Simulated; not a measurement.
# Be2Sn (model cell, started as antifluorite): phonon inputs changed, part 2 of 2

Which inputs matter for the phonons of Be2Sn (model cell, started as antifluorite), and which break the run?

DFT PBEsol, scalar-relativistic, plane waves, PAW.

So far, highest frequency on the path or at a solved wavevector (cm⁻¹): step 3 (the dispersion) 458.

The structure was built from a prototype and need not be the compound's stable phase.

**4. Test: field response on**

The change under test: field response on. The response to a static field needs a gap. Against the base run the input also has no q mesh and a cap on SCF iterations.

The input, input.yaml:

```yaml
crystal:
  lattice:
    - [0.0, 2.8806534513, 2.8806534513]
    - [2.8806534513, 0.0, 2.8806534513]
    - [2.8806534513, 2.8806534513, 0.0]
  atoms:
    - { symbol: Sn, position: [0.0, 0.0, 0.0] }
    - { symbol: Be, position: [0.25, 0.25, 0.25] }
    - { symbol: Be, position: [0.75, 0.75, 0.75] }
kpoints:
  mp_grid: { grid: [12, 12, 12] }
hamiltonian:
  xc: pbesol
scf:
  occupations: { method: methfessel_paxton, width: 0.15 }
  max_iter: 70
output:
  eigenvalues: true
phonons:
  method: dfpt
  dielectric: true
  rigid_motions: translations
```

Launch:

```bash
> dft run input.yaml --threads 4 --pin off --max-ram 7168MiB --backend cpu --events-out ev --progress --plain --runs-dir out
```

Numbers of over 12 decimals in the logs are rounded to 6 here.

The log of the run:

```text
Engine: dft, aarch64-unknown-linux-gnu
Pseudopotentials: kind: paw
Pseudopotential: Sn, paw, valence charge 14, recommended cutoff 420 eV (normal), Sn.paw
Pseudopotential: Be, paw, valence charge 2, recommended cutoff 420 eV (normal), Be.paw
Functional definition: PBEsol
  exchange = pbesol_x
  correlation = pbesol_c
Crystal: 3 atoms, lattice volume = 47.808 Å³
Basis set: ecut = 420 eV, 941 PW (Γ), exchange–correlation on 60×60×60 points (8 copies of the dense FFT grid, shifted against one another)
Bands: 13, of which v1, the nominal top of the filled ones, is band 9 counted from 1 (8 counted from 0)
Symmetry: 48 space group operations
k-points: 280 of 1728 (irreducible under 4 space group operations, time reversal used)
Non-local potential: Sn, projectors of the file, l = 0: 2, l = 1: 2, l = 2: 2, l = 3: 2
Non-local potential: Be, projectors of the file, l = 0: 2, l = 1: 2, l = 2: 1
PAW form: soft (Blöchl's): semilocal exchange-correlation on the pseudo side does not see the compensation charge
PAW frozen core: Sn, regenerated for the run's functional, and the local potential with it (the file was generated under x = pbe(κ = 0.804, μ = 0.219515), c = pbe(β = 0.066725))
PAW frozen core: Be, regenerated for the run's functional, and the local potential with it (the file was generated under x = pbe(κ = 0.804, μ = 0.219515), c = pbe(β = 0.066725))
PAW one-centre angular grid: Sn, 590 points (default); XC on 64 Gauss nodes
PAW one-centre angular grid: Be, 110 points (default); XC on 64 Gauss nodes
Initial density: superposition of atomic densities (neutral atoms: chi_scale 0, normalization atom), corrected by the library's trained network
Initial wavefunctions: pseudopotential atomic-orbital guess
Functional: x = pbesol(κ = 0.804, μ = 0.123457), c = pbesol(β = 0.046)
SCF iter   1: F=—  HF=-6128.936243 eV  |F-HF|=—  |Δ(HF+E_count)|=         —  Δρ=3.66e-3  dr2=7.78e-3  ethr=1.77e-3  ⟨swp⟩=5.1  Hψ=20932  notcnv=0
preconditioner: auto → none  [insulator: Δε(μ)=0.108 eV  Ē_g=17.394 eV  σ=0.150 eV  W_gap=0.57  n_scr=14 (ndim 8)  ℏωp=22.8 eV  f_vac=0.005  D(μ)=0.38/eV (n_scr^D=0)  ε∞_Penn≈2.7]
SCF iter   2: F=—  HF=-6128.934366 eV  |F-HF|=—  |Δ(HF+E_count)|=   1.88e-3  S|Δr|=    0.00e0  Δρ=1.97e-3  dr2=1.82e-3  ethr=4.32e-5  ⟨swp⟩=1.0  Hψ=5900  notcnv=0
SCF iter   3: F=—  HF=-6128.934521 eV  |F-HF|=—  |Δ(HF+E_count)|=   1.55e-4  S|Δr|=    0.00e0  Δρ=1.06e-3  dr2=6.14e-4  ethr=1.01e-5  ⟨swp⟩=2.0  Hψ=6156  notcnv=0
SCF iter   4: F=—  HF=-6128.934191 eV  |F-HF|=—  |Δ(HF+E_count)|=   3.30e-4  S|Δr|=    0.00e0  Δρ=2.78e-4  dr2=3.28e-5  ethr=3.41e-6  ⟨swp⟩=2.1  Hψ=6042  notcnv=0
SCF iter   5: F=—  HF=-6128.934178 eV  |F-HF|=—  |Δ(HF+E_count)|=   1.21e-5  S|Δr|=    0.00e0  Δρ=1.50e-4  dr2=8.39e-6  ethr=1.82e-7  ⟨swp⟩=2.0  Hψ=6151  notcnv=0
SCF iter   6: F=—  HF=-6128.934175 eV  |F-HF|=—  |Δ(HF+E_count)|=   3.30e-6  S|Δr|=    0.00e0  Δρ=7.22e-5  dr2=2.05e-6  ethr=4.66e-8  ⟨swp⟩=2.0  Hψ=6102  notcnv=0
SCF iter   7: F=—  HF=-6128.934175 eV  |F-HF|=—  |Δ(HF+E_count)|=   3.99e-7  S|Δr|=    0.00e0  Δρ=1.86e-5  dr2=1.32e-7  ethr=1.14e-8  ⟨swp⟩=2.6  Hψ=5904  notcnv=0
SCF iter   8: F=—  HF=-6128.934175 eV  |F-HF|=—  |Δ(HF+E_count)|=   6.67e-8  S|Δr|=    0.00e0  Δρ=2.11e-6  dr2=1.56e-9  ethr=7.35e-10  ⟨swp⟩=2.0  Hψ=5871  notcnv=0
SCF iter   9: F=-6128.934175 eV  HF=-6128.934175 eV  |F-HF|=1.82e-12  |Δ(HF+E_count)|=  6.88e-10  S|Δr|=    0.00e0  Δρ=9.28e-8  dr2=2.85e-12  ethr=1.00e-12  ⟨swp⟩=5.2  Hψ=19183  notcnv=0
SCF 1 converged in 9 iterations: F = -6128.934175 eV  dr2 = 2.85e-12
[...]
Step failed. What follows is not a result of the run: it is the report of the last solve that finished, which converged after 9 SCF iterations.
Free energy (F): -6128.934175 eV
Harris-Foulkes:  -6128.934175 eV  (|F-HF|=1.82e-12)
Internal energy: -6128.934991 eV  (E = F + TS)
E sigma→0 (E₀):  -6128.934379 eV
Entropy (-TS):   0.000816 eV (0.272 meV/atom)
Fermi energy:    8.944193 eV
--- Per-component energies (eV) ---
  E_band       = -94.757584
  E_kinetic    = 226.317464
  E_local      = -1085.996438  (includes V_loc(G=0)·N_el)
  E_nonlocal   = -21.225888
  E_hartree    = 642.406537
  E_xc         = -416.473472
  E_vxc        = -136.388821  (∫ρ·V_xc dr)
  E_paw        = -4182.283860  (= ΣΔE_a)
  E_vpaw       = -362.276982  (= ΣTr[D̂ρ^β])
  E_aug_tail   = -0.000001  (compensation charges beyond the density's cutoff)
  E_ewald      = -1291.983236
  E_core_change = 0.303902  (= ΣΔE_core)
  E_smearing   = 0.000816  (= −TS)
  E_closure    = -0.000000  (closes the sum)
  Σ components = -6128.934175   (vs F -6128.934175, Δ=0.00e0)
--- Band table (eV; the first three rows and the last of 280) ---
  k-point 0: bands = [... 5 lower, -2.4664, 9.7333, 9.7333, 9.7333, 9.9531, 9.9531, 9.9531, 12.8135]
  k-point 1: bands = [... 5 lower, -2.3848, 8.3066, 9.1941, 9.1941, 10.4936, 10.4936, 10.7940, 13.0176]
  k-point 2: bands = [... 5 lower, -2.1417, 6.6586, 8.6465, 8.6465, 10.9226, 10.9226, 11.0185, 13.3423]
  k-point 279: bands = [... 5 lower, 0.6921, 3.6715, 3.6715, 4.5091, 11.7372, 11.7372, 13.1480, 13.6026]
End of that report.
Error: Γ-DFPT ε∞ and Z* are undefined for a ground state with partly filled bands, as here, since free carriers in a crystal screen a static homogeneous field. In a gapped crystal the cause is smearing tails, as with the default Fermi–Dirac width of 0.1 eV at gaps under some 2 eV. If the crystal has a gap, set `scf.occupations.method: fixed`, or, in a phonon run without `phonons.dynamical_quadrupoles`, leave `phonons [...]
```

Elapsed: 3.5 s, on 4 threads of Arm Neoverse V2, shared host; peak memory 0.44 GiB.

The run ended with an error after its SCF cycle had converged; no result of it is taken.

The fault put into the input: a field response asked of a metal.

**5. Test: cold smearing 0.2 eV**

The change under test: cold smearing 0.2 eV. Smearing changes how the states near the Fermi level or the gap screen a displacement. Against the base run the input also has a 2×2×2 q mesh.

input.yaml, the sections that differ from step 4:

```yaml
scf:
  occupations: { method: cold, width: 0.2 }
phonons:
  method: dfpt
  qmesh: [2, 2, 2]
  temperatures: { t_max: 1000, t_step: 50 }
  qpath:
    path:
      - [[0.0, 0.0, 0.0], [0.5, 0.0, 0.5], [0.625, 0.25, 0.625]]
      - [[0.375, 0.375, 0.75], [0.0, 0.0, 0.0], [0.5, 0.5, 0.5], [0.5, 0.25, 0.75], [0.5, 0.0, 0.5]]
    npoints: 10
# crystal, kpoints, hamiltonian, output: as in step 4
```

The log of the run:

```text
[...]
Crystal: 3 atoms, lattice volume = 47.808 Å³
Basis set: ecut = 420 eV, 941 PW (Γ), exchange–correlation on 60×60×60 points (8 copies of the dense FFT grid, shifted against one another)
Bands: 13, of which v1, the nominal top of the filled ones, is band 9 counted from 1 (8 counted from 0)
Symmetry: 48 space group operations
k-points: 72 of 1728
[...]
SCF iter   1: F=—  HF=-6128.936572 eV  |F-HF|=—  |Δ(HF+E_count)|=         —  Δρ=3.67e-3  dr2=7.82e-3  ethr=1.77e-3  ⟨swp⟩=5.1  Hψ=5325  notcnv=0
[...]
SCF iter  10: F=-6128.934491 eV  HF=-6128.934491 eV  |F-HF|=1.82e-12  |Δ(HF+E_count)|=  3.82e-10  S|Δr|=    0.00e0  Δρ=6.89e-8  dr2=1.82e-12  ethr=1.00e-12  ⟨swp⟩=5.1  Hψ=4773  notcnv=0
SCF 1 converged in 10 iterations: F = -6128.934491 eV  dr2 = 1.82e-12
[...]
SCF iter   5: F=-6128.934491 eV  HF=-6128.934491 eV  |F-HF|=7.28e-12  |Δ(HF+E_count)|=  9.09e-13  S|Δr|=    0.00e0  Δρ=1.38e-7  dr2=7.44e-12  ethr=1.00e-12  ⟨swp⟩=2.0  Hψ=1584  notcnv=0
SCF 2 converged in 5 iterations: F = -6128.934491 eV  dr2 = 7.44e-12
[...]
SCF converged after 10 iterations
[...]
Free energy (F): -6128.934491 eV
[...]
Internal energy: -6128.933984 eV  (E = F + TS)
E sigma→0 (E₀):  -6128.934322 eV
Entropy (-TS):   -0.000507 eV (-0.169 meV/atom)
Fermi energy:    8.928608 eV
[...]
--- Band table (eV; the first three rows and the last of 72) ---
  k-point 0: bands = [... 5 lower, -2.4664, 9.7332, 9.7332, 9.7332, 9.9531, 9.9531, 9.9531, 12.8134]
  k-point 1: bands = [... 5 lower, -2.3848, 8.3065, 9.1940, 9.1940, 10.4936, 10.4936, 10.7939, 13.0175]
  k-point 2: bands = [... 5 lower, -2.1417, 6.6585, 8.6465, 8.6465, 10.9225, 10.9225, 11.0185, 13.3422]
  k-point 71: bands = [... 5 lower, 0.6921, 3.6714, 3.6714, 4.5090, 11.7371, 11.7371, 13.1480, 13.6026]
[...]
ASR residual: 1.975e-5 → 0.000e0 eV/Å²; symmetrization residual: 1.061e-7 eV/Å²
  ASR residual per site (eV/Å²): 1.98e-5 2.44e-6 2.44e-6
  Γ frequencies (cm⁻¹): 0.00 0.00 0.00 297.55 297.55 297.55 357.15 357.15 357.15
--- Phonons (arbitrary-q DFPT): 3 irreducible q on the 2×2×2 mesh ---
[...]
interpolated dispersion: 62 rows × 9 modes
[...]
```

Wall time 39 s (4 threads); peak memory 1 GiB.

Numbers from this step:

* sum-rule residual before enforcement: 1.98e-5 eV/Å²
* lowest frequency on the path: -116.2 cm⁻¹
* highest frequency on the path or at a solved wavevector: 458.1 cm⁻¹
* highest optical mode at the zone centre (no LO-TO term): 357.1 cm⁻¹
* lowest optical zone-centre mode: 297.6 cm⁻¹
* lowest mode on the q mesh (acoustic modes at Γ apart): -116.2 cm⁻¹

Frequencies (cm⁻¹) solved at each irreducible wavevector; negative means imaginary. Frequencies by wavevector, by row:

| q in reciprocal lattice units | star | mode 1 | mode 2 | mode 3 | mode 4 | mode 5 | mode 6 | mode 7 | mode 8 | mode 9 |
| --- | --- | --- | --- | --- | --- | --- | --- | --- | --- | --- |
| 0 0 0 | 1 | 0 | 0 | 0 | 297.6 | 297.6 | 297.6 | 357.1 | 357.1 | 357.1 |
| 0 0 -0.5 | 4 | -68.9 | -68.9 | 137.7 | 331 | 331 | 361.7 | 361.7 | 380.2 | 458.1 |
| 0 -0.5 -0.5 | 3 | -116.2 | -116.2 | 161.6 | 346.1 | 346.1 | 348 | 348 | 395.2 | 433.3 |

Patterns of degenerate modes are one choice out of their space. Modes at Γ, with each element's share of the kinetic energy:

```
mode  frequency (cm⁻¹)  symmetry  Sn %  Be %
   1               0.0  acoustic    87    13
   2               0.0  acoustic    87    13
   3               0.0  acoustic    87    13
   4             297.6       T2g     0   100
   5             297.6       T2g     0   100
   6             297.6       T2g     0   100
   7             357.1       T1u    13    87
   8             357.1       T1u    13    87
   9             357.1       T1u    13    87
```

With cold smearing 0.2 eV the modes at Γ move by up to 0.5 cm⁻¹.

**6. Test: Fermi-Dirac smearing 0.025 eV**

The change under test: Fermi-Dirac smearing 0.025 eV. Smearing changes how the states near the Fermi level or the gap screen a displacement. Against the base run the input also has a 2×2×2 q mesh.

input.yaml, as its differences from that of step 5:

```diff
@@ -14,3 +14,3 @@
 scf:
-  occupations: { method: cold, width: 0.2 }
+  occupations: { method: fermi_dirac, width: 0.025 }
 output:
```

The log of the run:

```text
[...]
Crystal: 3 atoms, lattice volume = 47.808 Å³
Basis set: ecut = 420 eV, 941 PW (Γ), exchange–correlation on 60×60×60 points (8 copies of the dense FFT grid, shifted against one another)
Bands: 13, of which v1, the nominal top of the filled ones, is band 9 counted from 1 (8 counted from 0)
Symmetry: 48 space group operations
k-points: 72 of 1728
[...]
SCF iter   1: F=—  HF=-6128.937074 eV  |F-HF|=—  |Δ(HF+E_count)|=         —  Δρ=3.66e-3  dr2=7.76e-3  ethr=1.77e-3  ⟨swp⟩=6.0  Hψ=5761  notcnv=0
[...]
SCF iter   9: F=-6128.934990 eV  HF=-6128.934990 eV  |F-HF|=1.82e-12  |Δ(HF+E_count)|=  5.49e-10  Δρ=1.17e-7  dr2=4.32e-12  ethr=1.00e-12  ⟨swp⟩=5.2  Hψ=4906  notcnv=0
SCF 1 converged in 9 iterations: F = -6128.934990 eV  dr2 = 4.32e-12
[...]
SCF iter   5: F=-6128.934990 eV  HF=-6128.934990 eV  |F-HF|=0.00e0  |Δ(HF+E_count)|=  1.09e-11  Δρ=4.16e-8  dr2=5.15e-13  ethr=1.00e-12  ⟨swp⟩=1.0  Hψ=2163  notcnv=0
SCF 2 converged in 5 iterations: F = -6128.934990 eV  dr2 = 5.15e-13
[...]
SCF converged after 9 iterations
Free energy (F): -6128.934990 eV
[...]
Internal energy: -6128.934460 eV  (E = F + TS)
E sigma→0 (E₀):  -6128.934725 eV
Entropy (-TS):   -0.000530 eV (-0.177 meV/atom)
Fermi energy:    8.931053 eV
[...]
--- Band table (eV; the first three rows and the last of 72) ---
  k-point 0: bands = [... 5 lower, -2.4664, 9.7333, 9.7333, 9.7333, 9.9532, 9.9532, 9.9532, 12.8135]
  k-point 1: bands = [... 5 lower, -2.3847, 8.3066, 9.1941, 9.1941, 10.4937, 10.4937, 10.7940, 13.0177]
  k-point 2: bands = [... 5 lower, -2.1416, 6.6586, 8.6466, 8.6466, 10.9226, 10.9226, 11.0186, 13.3424]
  k-point 71: bands = [... 5 lower, 0.6922, 3.6715, 3.6715, 4.5091, 11.7373, 11.7373, 13.1480, 13.6026]
[...]
ASR residual: 1.899e-4 → 0.000e0 eV/Å²; symmetrization residual: 6.515e-7 eV/Å²
  ASR residual per site (eV/Å²): 1.90e-4 4.76e-6 4.76e-6
  Γ frequencies (cm⁻¹): 0.00 0.00 0.00 306.93 306.93 306.93 357.66 357.66 357.66
--- Phonons (arbitrary-q DFPT): 3 irreducible q on the 2×2×2 mesh ---
[...]
interpolated dispersion: 62 rows × 9 modes
[...]
```

It took 36 s on 4 threads; peak memory 1 GiB.

This step gave:

- sum-rule residual before enforcement: 1.90e-4 eV/Å²
- lowest frequency on the path: -115.4 cm⁻¹
- highest frequency on the path or at a solved wavevector: 457.8 cm⁻¹
- highest optical mode at the zone centre (no LO-TO term): 357.7 cm⁻¹
- lowest optical zone-centre mode: 306.9 cm⁻¹
- lowest mode on the q mesh (acoustic modes at Γ apart): -115.3 cm⁻¹

Frequencies (cm⁻¹) solved at each irreducible wavevector; negative means imaginary. Frequencies by wavevector, by row:

```csv
q in reciprocal lattice units,star,mode 1,mode 2,mode 3,mode 4,mode 5,mode 6,mode 7,mode 8,mode 9
0 0 0,1,0,0,0,306.9,306.9,306.9,357.7,357.7,357.7
0 0 -0.5,4,-68.5,-68.5,137.6,331,331,361.2,361.2,380,457.8
0 -0.5 -0.5,3,-115.3,-115.3,161.6,346.5,346.5,348.2,348.2,395.1,433.5
```

Patterns of degenerate modes are one choice out of their space. Modes at Γ, with each element's share of the kinetic energy:

```
mode  frequency (cm⁻¹)  symmetry  Sn %  Be %
   1               0.0  acoustic    87    13
   2               0.0  acoustic    87    13
   3               0.0  acoustic    87    13
   4             306.9       T2g     0   100
   5             306.9       T2g     0   100
   6             306.9       T2g     0   100
   7             357.7       T1u    13    87
   8             357.7       T1u    13    87
   9             357.7       T1u    13    87
```

Displacements in mode 4 (306.9 cm⁻¹), the largest set to 1:
```
Sn1  0.00  0.00  0.00
Be2  0.03 -0.08 -1.00
Be3 -0.03  0.08  1.00
```

Displacements in mode 7 (357.7 cm⁻¹), the largest set to 1:
```
Sn1  0.07 -0.15 -0.15
Be2 -0.49  0.99  1.00
Be3 -0.49  0.99  1.00
```

With Fermi-Dirac smearing 0.025 eV the modes at Γ move by up to 9.5 cm⁻¹.

**7. Summary of results**

| Property | Result |
| --- | --- |
| highest optical mode at the zone centre (no LO-TO term), base | 358 cm⁻¹ |
| lowest optical zone-centre mode, base | 297 cm⁻¹ |
| highest optical mode at the zone centre (no LO-TO term), cold smearing 0.2 eV | 357 cm⁻¹ |
| lowest optical zone-centre mode, cold smearing 0.2 eV | 298 cm⁻¹ |
| highest optical mode at the zone centre (no LO-TO term), Fermi-Dirac smearing 0.025 eV | 358 cm⁻¹ |
| lowest optical zone-centre mode, Fermi-Dirac smearing 0.025 eV | 307 cm⁻¹ |

Of the tests that ran, the largest move (9.5 cm⁻¹) comes with Fermi-Dirac smearing 0.025 eV. With field response on the run ended with an error: a field response asked of a metal. With cold smearing 0.2 eV the modes at Γ move by up to 0.5 cm⁻¹. With Fermi-Dirac smearing 0.025 eV the modes at Γ move by up to 9.5 cm⁻¹. The base run itself has imaginary modes: it ran to its end, but the structure is not a minimum. With no gap, or one that is small against the smearing, the frequencies hang on the k mesh and the smearing, most of all near Kohn anomalies. Spin-orbit coupling is left out, which can matter for the heavy elements here. A phonon run warned that its eigensolver left some bands unconverged in a pass. The starting cell was built on a prototype and not taken from a measurement, so the phase need not exist. These are harmonic frequencies at zero temperature: anharmonic shifts, linewidths and thermal expansion are left out.

[Logs are printed without paths, hosts, clocks, repeated set-up lines and the standing remarks that a program may print on its own settings, such as how far it seeks lower states.]

[Hosts, paths, dates, database ids (printed as entryN), source tags and the programs' standing remarks are cut or masked in the printed files.]
